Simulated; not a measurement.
## Mo(100): dipole of the cell against applied field, fitted and tested on a withheld row

System: Mo(100), 7 Mo in the cell. Cell as run: a = 3.150, b = 3.150, c = 27.450 Å, angles 90.0, 90.0, 90.0°, 7 atoms. From the study “How Mo(100) screens a field”.

Method: plane-wave DFT, LDA, built-in PAW; screening of a field by a metal slab. The atoms are held at bulk positions with the tabulated experimental lattice constant.

The table, with one value held back:

| applied field (V/Å) | dipole of the cell (e·Å) |
| --- | --- |
| -0.2 | -0.1504 |
| -0.1 | -0.0752 |
| -0.05 | -0.0376 |
| 0 | 0.0000 |
| 0.05 | 0.0376 |
| 0.1 | ? |
| 0.2 | 0.1504 |
| 0.4 | 0.3011 |

Q: What dipole of the cell should the row at applied field = 0.1 V/Å hold? Fit a suitable law to the other rows.

**Law.** In a weak field the induced dipole is proportional to the field, so the points should lie on a straight line whose intercept is the permanent dipole. In symbols, p = c0 + c1 F, with dipole of the cell in e·Å.

**Fit.** Least squares on 7 rows: the means are 0.0428571 for F and 0.0322714 for the value; the sums about the means are Sxx = 0.242143 and Sxy = 0.182199. So c1 = Sxy/Sxx = 0.752442 and c0 = 0.0322714 − c1 × 0.0428571 = 2.3894e-5.

| applied field (V/Å) | computed | fit | computed − fit |
| --- | --- | --- | --- |
| -0.2 | -0.1504 | -0.15046 | 0.00006 |
| -0.1 | -0.0752 | -0.07522 | 0.00002 |
| -0.05 | -0.0376 | -0.03760 | 0.00000 |
| 0 | 0.0000 | 0.00002 | -0.00002 |
| 0.05 | 0.0376 | 0.03765 | -0.00005 |
| 0.2 | 0.1504 | 0.15051 | -0.00011 |
| 0.4 | 0.3011 | 0.30100 | 0.00010 |

The slope, 0.752 e Å²/V, is the response of the cell; times 14.40 eV Å it is a polarisability volume α of 10.8 Å³. Over the cell's area of 9.922 Å², 4πα/A = 13.7 Å, which in a slab model is d (1 − 1/ε).

**Prediction.** At applied field = 0.1 V/Å the law predicts 0.07527 e·Å. The computed value is 0.0752 e·Å, within one unit of its last digit of the prediction. The row lies between fitted rows, so this is an interpolation. The miss is of the size of the rounding of the printed values.

Wall times in the study that this comes from, which may hold more runs than are used here (SCF, LDA, Mo, 7 atoms, k-mesh 16×16×1, cutoff 420 eV): 8 runs, 29 to 37 s each, on 2 threads of Intel Xeon Platinum 8488C (Sapphire Rapids), shared host.

[Hosts, paths, dates, database ids (printed as entryN), source tags and the programs' standing remarks are cut or masked in the printed files.]

[Maps of the electrostatic potential energy from the program leave out the sawtooth potential of an applied field or a dipole correction, so their vacuum need not be flat; planar profiles and work functions include it.]
